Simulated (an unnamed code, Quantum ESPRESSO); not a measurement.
**Zr3NbO8 in the doped fluorite structure: how far a computed U hangs on its recipe**

Aim: a Hubbard U for Zr and Nb in Zr3NbO8 in the doped fluorite structure from linear response, and how it converges.

Program: Quantum ESPRESSO 7.5. Level of theory: functionals named at each step; plane waves, U on orthogonalised atomic orbitals unless named otherwise, collinear spin, no spin–orbit coupling. Results are calculated unless marked as measured.

### Step 1. Starting point

Symmetry: Pm-3m, No. 221, cubic system. The conventional cell has a = 5.038 Å, b = 5.038 Å, c = 5.038 Å, α = 90.00°, β = 90.00°, γ = 90.00°. Nearest to Nb lie 8 O at 2.17 Å. Zr has 8 O at 2.19 Å nearest. Nearest to O lie 1 Nb at 2.17 Å and 3 Zr at 2.19 Å. doped fluorite prototype, lattice typed by the model. Farther neighbours and most contacts between anions are not listed.

This cell was built for the study (doped fluorite prototype, lattice typed by the model), not taken from an experiment.

The cell was relaxed beforehand in the unnamed code under PBEsol, from parallel moments.

### Step 2. The magnetic state

The response depends on the magnetic state, so a state is chosen first, with a typed U.

One start converged, under PBEsol with U = 2.7 eV on Zr d and U = 1.35 eV on Nb d, ortho-atomic projectors, Quantum ESPRESSO with GBRV potentials.

pw.in reads:

```
&control
  calculation = 'scf'
  prefix = 'pw'
  outdir = './tmp/'
  pseudo_dir = './pseudo/'
  verbosity = 'low'
/
&system
  ibrav = 0
  nat = 12
  ntyp = 3
  ecutwfc = 45
  ecutrho = 360
  nbnd = 61
  occupations = 'smearing'
  smearing = 'fd'
  degauss = 0.00367493
  nspin = 2
  starting_magnetization(2) = 0.0769
/
&electrons
  conv_thr = 3.0e-08
  electron_maxstep = 120
  mixing_beta = 0.3
  mixing_mode = 'plain'
/
ATOMIC_SPECIES
  Zr 91.2240 Zr.upf
  Nb 92.9064 Nb.upf
  O 15.9990 O.upf
CELL_PARAMETERS angstrom
  5.03822775 0.00000000 0.00000000
  0.00000000 5.03822775 0.00000000
  0.00000000 0.00000000 5.03822775
ATOMIC_POSITIONS crystal
  Zr 0.00000000 0.50000000 0.50000000
  Zr 0.50000000 0.00000000 0.50000000
  Zr 0.50000000 0.50000000 0.00000000
  Nb 0.00000000 0.00000000 0.00000000
  O 0.24811274 0.24811274 0.24811274
  O 0.75188726 0.75188726 0.24811274
  O 0.75188726 0.24811274 0.75188726
  O 0.24811274 0.75188726 0.75188726
  O 0.24811274 0.24811274 0.75188726
  O 0.75188726 0.75188726 0.75188726
  O 0.24811274 0.75188726 0.24811274
  O 0.75188726 0.24811274 0.24811274
K_POINTS automatic
  4 4 4 0 0 0
HUBBARD {ortho-atomic}
U Zr-4d 2.7
U Nb-4d 1.35
```

Run with:

```console
$ OMP_NUM_THREADS=1 mpirun -n 16 pw.x -nk 16 -in pw.in > pw.out
```

Output:

```text
Program PWSCF v.7.5 starts
[...]
unit-cell volume          =     863.0381 (a.u.)^3
     number of atoms/cell      =           12
[...]
number of electrons       =        97.00
     number of Kohn-Sham states=           61
     kinetic-energy cutoff     =      45.0000  Ry
     charge density cutoff     =     360.0000  Ry
     scf convergence threshold =      3.0E-08
[...]
Exchange-correlation= SLA  PW   PSX  PSC
[...]
Hubbard projectors: ortho-atomic
     Hubbard parameters of DFT+U (Dudarev formulation) in eV:
[...]
atomic species   magnetization
[...]
48 Sym. Ops., with inversion, found
[...]
number of k points=    10  Fermi-Dirac smearing, width (Ry)=  0.0037
[...]
Number of occupied Hubbard levels =   10.0000
     Atomic wfc used for Hubbard projectors are orthogonalized
[...]
iteration #  1     ecut=    45.00 Ry     beta= 0.30
[...]
Number of occupied Hubbard levels =    6.0268
[...]
total energy              =    -673.38990774 Ry
     estimated scf accuracy    <       5.21331748 Ry
     total magnetization       =     0.91 Bohr mag/cell
     absolute magnetization    =     0.98 Bohr mag/cell
     iteration #  2     ecut=    45.00 Ry     beta= 0.30
[...]
total energy              =    -674.13302392 Ry
     estimated scf accuracy    <       0.23646240 Ry
[...]
------ SPIN DOWN ----------
[...]
k = 0.0000 0.0000-0.5000 (  4436 PWs)   bands (ev):
[...]
k = 0.0000 0.2500 0.2500 (  4396 PWs)   bands (ev):
[...]
k = 0.0000 0.2500-0.5000 (  4396 PWs)   bands (ev):
[...]
k = 0.0000-0.5000-0.5000 (  4388 PWs)   bands (ev):
[...]
k = 0.2500 0.2500 0.2500 (  4401 PWs)   bands (ev):
[...]
k = 0.2500 0.2500-0.5000 (  4404 PWs)   bands (ev):
[...]
k = 0.2500-0.5000-0.5000 (  4428 PWs)   bands (ev):
[...]
18.7894  18.7894  18.8535  19.3194  20.6029
          k =-0.5000-0.5000-0.5000 (  4416 PWs)   bands (ev):
[...]
10.9255  10.9255  10.9255  11.0070  11.0070  11.0070  11.1040  11.1040
    16.5699  16.5699  17.1640  17.1640  17.1640  17.4732  17.4732  17.4732
    18.7462  18.7462  18.7462  19.3258  21.1309
     the Fermi energy is    15.2864 ev
!    total energy              =    -674.21761118 Ry
     estimated scf accuracy    <       0.00000001 Ry
     smearing contrib. (-TS)   =      -0.00194415 Ry
     internal energy E=F+TS    =    -674.21566703 Ry
     The total energy is F=E-TS. E is the sum of the following terms:
     one-electron contribution =     -95.71410335 Ry
     hartree contribution      =     110.43643630 Ry
     xc contribution           =    -129.74765017 Ry
     ewald contribution        =    -559.75682494 Ry
     Hubbard energy            =       0.56647514 Ry
     total magnetization       =     1.00 Bohr mag/cell
     absolute magnetization    =     1.12 Bohr mag/cell
     convergence has been achieved in  12 iterations
=------------------------------------------------------------------------------=
   JOB DONE.
=------------------------------------------------------------------------------=
```

The job ended after 52 s (16 MPI ranks of Arm Neoverse N1, shared host; peak memory 2.4 GiB; 12 min of CPU time).

Spin moment in the sphere by atom:

```tsv
atom	spin moment in the sphere (μB)
Nb1	0.563
Zr2	0.011
Zr3	0.011
Zr4	0.011
O5	-0.004
O6	-0.004
O7	-0.004
O8	-0.004
O9	-0.004
O10	-0.004
O11	-0.004
O12	-0.004
```

### Step 3. Reference state for the response (PBEsol, q = 0 alone, QE, GBRV)

The response needs a tightly converged ground state with the Hubbard machinery on and a vanishing or chosen U.

The potential files are GBRV's for PBEsol; pw.x takes the functional from them.

pw.in, as its differences from that of step 2:

```diff
@@ -14,2 +14,3 @@
   nbnd = 61
+  force_symmorphic = .true.
   occupations = 'smearing'
@@ -18,6 +19,6 @@
   nspin = 2
-  starting_magnetization(2) = 0.0769
+  starting_magnetization(2) = 0.0462
 /
 &electrons
-  conv_thr = 3.0e-08
+  conv_thr = 3.0e-11
   electron_maxstep = 120
@@ -50,3 +51,3 @@
 HUBBARD {ortho-atomic}
-U Zr-4d 2.7
-U Nb-4d 1.35
+U Zr-4d 1e-08
+U Nb-4d 1e-08
```

Output:

```text
[banner, memory and clock lines left out]
Program PWSCF v.7.5 starts
[...]
unit-cell volume          =     863.0381 (a.u.)^3
     number of atoms/cell      =           12
[...]
number of electrons       =        97.00
     number of Kohn-Sham states=           61
     kinetic-energy cutoff     =      45.0000  Ry
     charge density cutoff     =     360.0000  Ry
     scf convergence threshold =      3.0E-11
[...]
Exchange-correlation= SLA  PW   PSX  PSC
[...]
Hubbard projectors: ortho-atomic
     Hubbard parameters of DFT+U (Dudarev formulation) in eV:
[...]
atomic species   magnetization
[...]
48 Sym. Ops., with inversion, found
[...]
number of k points=    10  Fermi-Dirac smearing, width (Ry)=  0.0037
[...]
Number of occupied Hubbard levels =   10.0000
     Atomic wfc used for Hubbard projectors are orthogonalized
[...]
iteration #  1     ecut=    45.00 Ry     beta= 0.30
[...]
Number of occupied Hubbard levels =    6.3530
[...]
total energy              =    -673.79725565 Ry
     estimated scf accuracy    <       5.30104954 Ry
     total magnetization       =     0.06 Bohr mag/cell
     absolute magnetization    =     0.08 Bohr mag/cell
     iteration #  2     ecut=    45.00 Ry     beta= 0.30
[...]
total energy              =    -674.72885315 Ry
     estimated scf accuracy    <       0.30283662 Ry
[...]
k = 0.2500-0.5000-0.5000 (  4428 PWs)   bands (ev):
[...]
k =-0.5000-0.5000-0.5000 (  4416 PWs)   bands (ev):
[...]
------ SPIN DOWN ----------
[...]
k = 0.0000 0.0000-0.5000 (  4436 PWs)   bands (ev):
[...]
k = 0.0000 0.2500 0.2500 (  4396 PWs)   bands (ev):
[...]
k = 0.0000 0.2500-0.5000 (  4396 PWs)   bands (ev):
[...]
k = 0.0000-0.5000-0.5000 (  4388 PWs)   bands (ev):
[...]
k = 0.2500 0.2500 0.2500 (  4401 PWs)   bands (ev):
[...]
k = 0.2500 0.2500-0.5000 (  4404 PWs)   bands (ev):
[...]
k = 0.2500-0.5000-0.5000 (  4428 PWs)   bands (ev):
[...]
18.4560  18.4560  18.4991  19.0218  20.2908
          k =-0.5000-0.5000-0.5000 (  4416 PWs)   bands (ev):
[...]
10.7579  10.7579  10.7579  10.8514  10.8514  10.8514  10.9597  10.9597
    15.9836  15.9836  16.4128  16.4128  16.4128  16.7046  16.7046  16.7046
    18.3965  18.3965  18.3965  19.0026  20.7833
     the Fermi energy is    15.2880 ev
!    total energy              =    -674.79677188 Ry
     estimated scf accuracy    <          1.7E-11 Ry
     smearing contrib. (-TS)   =      -0.00182653 Ry
     internal energy E=F+TS    =    -674.79494535 Ry
     The total energy is F=E-TS. E is the sum of the following terms:
     one-electron contribution =     -95.58266453 Ry
     hartree contribution      =     110.21377391 Ry
     xc contribution           =    -129.66922979 Ry
     ewald contribution        =    -559.75682494 Ry
     Hubbard energy            =       0.00000000 Ry
     total magnetization       =     1.00 Bohr mag/cell
     absolute magnetization    =     1.09 Bohr mag/cell
     convergence has been achieved in  16 iterations
```

The job ended after 70 s (16 MPI ranks; peak memory 2.4 GiB).

Read from the output:

```
net moment     : 1 μB
final state    : ferromagnetic
largest moment : 0.536 μB
```

### Step 4. PBEsol, q = 0 alone, QE, GBRV

The cheapest recipe shifts the site in the one cell. hp.x does this by perturbation theory on a saved ground state with a vanishing U.

hp.in reads:

```
&inputhp
  prefix = 'pw'
  outdir = './tmp/'
  nq1 = 1, nq2 = 1, nq3 = 1
  conv_thr_chi = 1.0e-06
  iverbosity = 2
/
```

Run with:

```console
$ OMP_NUM_THREADS=1 mpirun -n 16 hp.x -nk 16 -in hp.in > hp.out
```

Output:

```text
[banner, memory and clock lines left out]
Program HP v.7.5 starts
[...]
Calculation of Hubbard parameters using the HP code based on DFPT
[...]
Exchange-correlation= PBESOL
[...]
unit-cell volume          =      863.0381 (a.u.)^3
     number of atoms/cell      =            12
[...]
Input Hubbard parameters (in eV):
[...]
The grid of q-points ( 1, 1, 1)  (  1 q-points ) :
[...]
Calculation for q #   1 = (   0.0000000   0.0000000   0.0000000 )
[...]
unit-cell volume          =     863.0381 (a.u.)^3
     number of atoms/cell      =           12
[...]
number of electrons       =        97.00
     number of Kohn-Sham states=           61
     kinetic-energy cutoff     =      45.0000  Ry
     charge density cutoff     =     360.0000  Ry
     Exchange-correlation= PBESOL
[...]
Hubbard projectors: ortho-atomic
     Hubbard parameters of DFT+U (Dudarev formulation) in eV:
[...]
atomic species   magnetization
[...]
16 Sym. Ops., with inversion, found
[...]
number of k points=    18  Fermi-Dirac smearing, width (Ry)=  0.0037
[...]
Number of occupied Hubbard levels =    9.7470
     Atomic wfc used for Hubbard projectors are orthogonalized
[...]
G cutoff =  826.6013  (  99705 G-vectors)     FFT grid: ( 60, 60, 60)
     G cutoff =  413.3007  (  35273 G-vectors)  smooth grid: ( 45, 45, 45)
[...]
Atomic wfc used for the projector on the Hubbard manifold are orthogonalized
[...]
atom #  4   q point #   1   iter #   1
[...]
chi:   1   0.0172370663
      chi:   2   0.0172370663
      chi:   3   0.0172370663
      chi:   4  -0.3674608913
[...]
atom #  4   q point #   1   iter #   2
[...]
chi:   1   0.0023861874   residue:    0.0148508790
      chi:   2   0.0023861874   residue:    0.0148508790
      chi:   3   0.0023861874   residue:    0.0148508790
      chi:   4  -0.1319805352   residue:    0.2354803561
[...]
atom #  4   q point #   1   iter #   3
[...]
chi:   1   0.0055233623   residue:    0.0031371749
      chi:   2   0.0055233623   residue:    0.0031371749
[...]
atom #  4   q point #   1   iter #   4
[...]
atom #  4   q point #   1   iter #   5
[...]
atom #  4   q point #   1   iter #   6
[...]
atom #  4   q point #   1   iter #   7
[...]
atom #  4   q point #   1   iter #   8
[...]
atom #  4   q point #   1   iter #   9
[...]
chi:   2   0.0050369926   residue:    0.0000004249
      chi:   3   0.0050369926   residue:    0.0000004249
      chi:   4  -0.1712497179   residue:    0.0000004615
[...]
CONVERGENCE HAS BEEN REACHED
[...]
q #   1 =  0.000000000   0.000000000   0.000000000
     Post-processing calculation of Hubbard parameters ...
[...]
```

Elapsed: 10 min, on 16 MPI ranks; peak memory 4 GiB; 2.4 h of CPU time.

Site by site:

```tsv
site	electrons	χ₀ (1/eV)	χ (1/eV)	U (eV)
Zr (site 1 of hp.x)	2.161	-0.3137	-0.1652	2.86
Zr (site 2 of hp.x)	2.161	-0.3137	-0.1652	2.86
Zr (site 3 of hp.x)	2.161	-0.3137	-0.1652	2.86
Nb (site 4 of hp.x)	3.265	-0.3675	-0.1713	3.11
```

For Zr the on-site elements alone give 1/χ₀ − 1/χ = 2.86 eV, and the program reports 2.86 eV from the full matrices.

Hubbard_parameters.dat:

```text
=-------------------------------------------------------------------------------=

                                 Hubbard U parameters:

       site n.  type  label  spin  new_type  new_label  manifold  Hubbard U (eV)
         1        1   Zr       0      1         Zr         4d       2.8621
         2        1   Zr       0      1         Zr         4d       2.8621
         3        1   Zr       0      1         Zr         4d       2.8621
         4        2   Nb       1      2         Nb         4d       3.1121

  =-------------------------------------------------------------------------------=

          chi0 matrix :
   -0.313713    0.007635    0.007635    0.017237

    0.007635   -0.313713    0.007635    0.017237

    0.007635    0.007635   -0.313713    0.017237

    0.017237    0.017237    0.017237   -0.367461

          chi matrix :
   -0.165227    0.003167    0.003167    0.005037

    0.003167   -0.165227    0.003167    0.005037

    0.003167    0.003167   -0.165227    0.005037

    0.005037    0.005037    0.005037   -0.171250

        chi0^{-1} matrix :
   -3.200650   -0.088764   -0.088764   -0.158465

   -0.088764   -3.200650   -0.088764   -0.158465

   -0.088764   -0.088764   -3.200650   -0.158465

   -0.158465   -0.158465   -0.158465   -2.743678

        chi^{-1} matrix :
   -6.062701   -0.124243   -0.124243   -0.185623

   -0.124243   -6.062701   -0.124243   -0.185623

   -0.124243   -0.124243   -6.062701   -0.185623

   -0.185623   -0.185623   -0.185623   -5.855804

         Hubbard matrix :
    2.862050    0.035479    0.035479    0.027158

    0.035479    2.862050    0.035479    0.027158

    0.035479    0.035479    2.862050    0.027158

    0.027158    0.027158    0.027158    3.112126
```

U on Zr is 2.86 eV. All images of the site are shifted together here, so the value is not converged.

The response is measured on a state that is ferromagnetic, 0.5 μB.

### Step 5. SCF at the computed U (PBEsol+U (2.86/3.11 eV, computed), QE, GBRV)

A last run at the computed value shows what it does to the state.

pw.in, as its differences from that of step 3:

```diff
@@ -14,3 +14,2 @@
   nbnd = 61
-  force_symmorphic = .true.
   occupations = 'smearing'
@@ -22,3 +21,3 @@
 &electrons
-  conv_thr = 3.0e-11
+  conv_thr = 3.0e-08
   electron_maxstep = 120
@@ -51,3 +50,3 @@
 HUBBARD {ortho-atomic}
-U Zr-4d 1e-08
-U Nb-4d 1e-08
+U Zr-4d 2.86
+U Nb-4d 3.11
```

Run with:

```console
$ OMP_NUM_THREADS=1 mpirun -n 16 pw.x -nk 16 -in pw.in > pw.out
```

Output:

```text
[banner, memory and clock lines left out]
Program PWSCF v.7.5 starts
[...]
unit-cell volume          =     863.0381 (a.u.)^3
     number of atoms/cell      =           12
[...]
number of electrons       =        97.00
     number of Kohn-Sham states=           61
     kinetic-energy cutoff     =      45.0000  Ry
     charge density cutoff     =     360.0000  Ry
[...]
The total energy is F=E-TS. E is the sum of the following terms:
     one-electron contribution =     -95.70373825 Ry
     hartree contribution      =     110.44507655 Ry
     xc contribution           =    -129.76137832 Ry
     ewald contribution        =    -559.75682494 Ry
     Hubbard energy            =       0.71423258 Ry
     total magnetization       =     1.00 Bohr mag/cell
     absolute magnetization    =     1.21 Bohr mag/cell
     convergence has been achieved in  12 iterations
[key lines of the parts left out:]
!    total energy              =    -674.06448146 Ry
the Fermi energy is    14.9964 ev
```

It took 52 s on 16 MPI ranks; peak memory 2.5 GiB.

Read from the output:

| Property | Result |
| --- | --- |
| net moment | 1 μB |
| final state | ferromagnetic |
| largest moment | 0.595 μB |

### Step 6. Reference state for the response (PBEsol, q-mesh 2×2×2, with V, QE, GBRV)

The response needs a tightly converged ground state with the Hubbard machinery on and a vanishing or chosen U.

pw.in, as its differences from that of step 5:

```diff
@@ -14,2 +14,3 @@
   nbnd = 61
+  force_symmorphic = .true.
   occupations = 'smearing'
@@ -21,3 +22,3 @@
 &electrons
-  conv_thr = 3.0e-08
+  conv_thr = 3.0e-11
   electron_maxstep = 120
@@ -50,3 +51,13 @@
 HUBBARD {ortho-atomic}
-U Zr-4d 2.86
-U Nb-4d 3.11
+V Zr-4d Zr-4d 1 1 1e-08
+V Zr-4d Zr-4d 2 2 1e-08
+V Zr-4d Zr-4d 3 3 1e-08
+V Nb-4d Nb-4d 4 4 1e-08
+V O-2p O-2p 5 5 1e-08
+V O-2p O-2p 6 6 1e-08
+V O-2p O-2p 7 7 1e-08
+V O-2p O-2p 8 8 1e-08
+V O-2p O-2p 9 9 1e-08
+V O-2p O-2p 10 10 1e-08
+V O-2p O-2p 11 11 1e-08
+V O-2p O-2p 12 12 1e-08
```

Output:

```text
[banner, memory and clock lines left out]
Program PWSCF v.7.5 starts
[...]
unit-cell volume          =     863.0381 (a.u.)^3
     number of atoms/cell      =           12
[...]
number of electrons       =        97.00
     number of Kohn-Sham states=           61
     kinetic-energy cutoff     =      45.0000  Ry
     charge density cutoff     =     360.0000  Ry
     scf convergence threshold =      3.0E-11
[...]
estimated scf accuracy    <          1.7E-11 Ry
[...]
one-electron contribution =     -95.58266453 Ry
     hartree contribution      =     110.21377390 Ry
     xc contribution           =    -129.66922979 Ry
     ewald contribution        =    -559.75682494 Ry
     Hubbard energy            =       0.00000001 Ry
     total magnetization       =     1.00 Bohr mag/cell
     absolute magnetization    =     1.09 Bohr mag/cell
     convergence has been achieved in  16 iterations
[...]
[key lines of the parts left out:]
!    total energy              =    -674.79677188 Ry
```

The job ended after 71 s (16 MPI ranks; peak memory 2.6 GiB; 16 min of CPU time).

Numbers from this step:

- net moment: 1 μB
- final state: ferromagnetic
- largest moment: 0.536 μB

(Continued in part 2 of 2.)

[Logs and program files are shortened in this print: banners, set-up blocks, solver, clock and traceback lines can be left out without a mark of their own.]

[Logs are printed without paths, hosts, clocks, repeated set-up lines and the standing remarks that a program may print on its own settings, such as how far it seeks lower states.]

[Hosts, paths, dates, database ids (printed as entryN), source tags and the programs' standing remarks are cut or masked in the printed files.]

[Where a cell is said to come from a database of computed structures, the database is the Materials Project.]
